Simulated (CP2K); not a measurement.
Fluoroethylene carbonate has these distinct C atoms: C2 (bonded to C, F, O and H), C3 (bonded to C, O and 2 H) and C5 (bonded to 3 O).

```xyz
10

F    -1.1361    1.1750   -1.0606
C    -0.5812    0.7630    0.1607
C    -0.6248   -0.7568    0.2435
O     0.6367   -1.1413   -0.3488
C     1.4728   -0.0605   -0.3449
O     2.6130   -0.0669   -0.7068
O     0.8002    1.0635    0.1588
H    -1.0753    1.3224    0.9624
H    -1.4420   -1.1836   -0.3462
H    -0.6633   -1.1148    1.2820
```

Their partial C K spectra (CP2K XAS_TDP, all-electron GAPW, PBEh(45%), aug-cc-pVDZ, TDA, GW2X-corrected core level, no relativity) are given in random order, each times the number of alike atoms.

Gaussian full width 0.5 eV, oscillator strength per eV, alike atoms added, rows of zeros left out:

| E (eV) | curve 1 | curve 2 | curve 3 |
| --- | --- | --- | --- |
| 291.00 | 0.000 | 0.001 | 0.000 |
| 291.25 | 0.000 | 0.014 | 0.001 |
| 291.50 | 0.000 | 0.065 | 0.021 |
| 291.75 | 0.000 | 0.077 | 0.110 |
| 292.00 | 0.000 | 0.024 | 0.142 |
| 292.25 | 0.000 | 0.012 | 0.046 |
| 292.50 | 0.000 | 0.026 | 0.004 |
| 292.75 | 0.000 | 0.027 | 0.000 |
| 293.00 | 0.000 | 0.045 | 0.000 |
| 293.25 | 0.012 | 0.042 | 0.000 |
| 293.50 | 0.076 | 0.015 | 0.000 |
| 293.75 | 0.124 | 0.009 | 0.000 |
| 294.00 | 0.073 | 0.008 | 0.000 |
| 294.25 | 0.077 | 0.012 | 0.000 |
| 294.50 | 0.060 | 0.018 | 0.000 |
| 294.75 | 0.031 | 0.020 | 0.000 |
| 295.00 | 0.034 | 0.022 | 0.000 |
| 295.25 | 0.014 | 0.034 | 0.000 |
| 295.50 | 0.004 | 0.040 | 0.000 |
| 295.75 | 0.010 | 0.034 | 0.003 |
| 296.00 | 0.013 | 0.026 | 0.008 |
| 296.25 | 0.010 | 0.015 | 0.005 |
| 296.50 | 0.012 | 0.011 | 0.001 |
| 296.75 | 0.038 | 0.009 | 0.002 |
| 297.00 | 0.064 | 0.007 | 0.006 |
| 297.25 | 0.030 | 0.010 | 0.038 |
| 297.50 | 0.011 | 0.009 | 0.084 |
| 297.75 | 0.017 | 0.010 | 0.055 |
| 298.00 | 0.026 | 0.013 | 0.029 |
| 298.25 | 0.017 | 0.011 | 0.040 |
| 298.50 | 0.004 | 0.013 | 0.060 |
| 298.75 | 0.001 | 0.008 | 0.038 |
| 299.00 | 0.003 | 0.006 | 0.009 |
| 299.25 | 0.010 | 0.010 | 0.003 |
| 299.50 | 0.027 | 0.011 | 0.003 |
| 299.75 | 0.026 | 0.013 | 0.004 |
| 300.00 | 0.011 | 0.014 | 0.009 |
| 300.25 | 0.009 | 0.022 | 0.014 |
| 300.50 | 0.013 | 0.027 | 0.013 |

Which curve belongs to which atom?

Curve 1: C2 (bonded to C, F, O and H), leading line at 293.71 eV (f = 0.067 an atom), ionisation energy 297.44 eV, term value 3.73 eV. Curve 2: C3 (bonded to C, O and 2 H), leading line at 291.66 eV (f = 0.045 an atom), ionisation energy 295.30 eV, term value 3.64 eV. Curve 3: C5 (bonded to 3 O), leading line at 291.92 eV (f = 0.081 an atom), ionisation energy 298.36 eV, term value 6.44 eV. The leading line of an atom is its first one with 35 % of the strongest within 2.5 eV of its lowest line over the strength cut. A line lies at the core ionisation energy, which rises as an atom loses charge to its neighbours or to a π system, less the term value, which is large for a low π* or σ* orbital with weight on that atom.

Run time: 36 s on 2 threads of Arm Neoverse V1, shared host (CP2K, core-level spectrum, PBEh(45%), all-electron, C3H3FO3, 10 atoms, basis aug-cc-pVDZ).

[Banner, clock and machine lines of the logs are left out without a mark of their own.]

[Logs are printed without paths, hosts, clocks, repeated set-up lines and the standing remarks that a program may print on its own settings, such as how far it seeks lower states.]

[Hosts, paths, dates, database ids (printed as entryN), source tags and the programs' standing remarks are cut or masked in the printed files.]
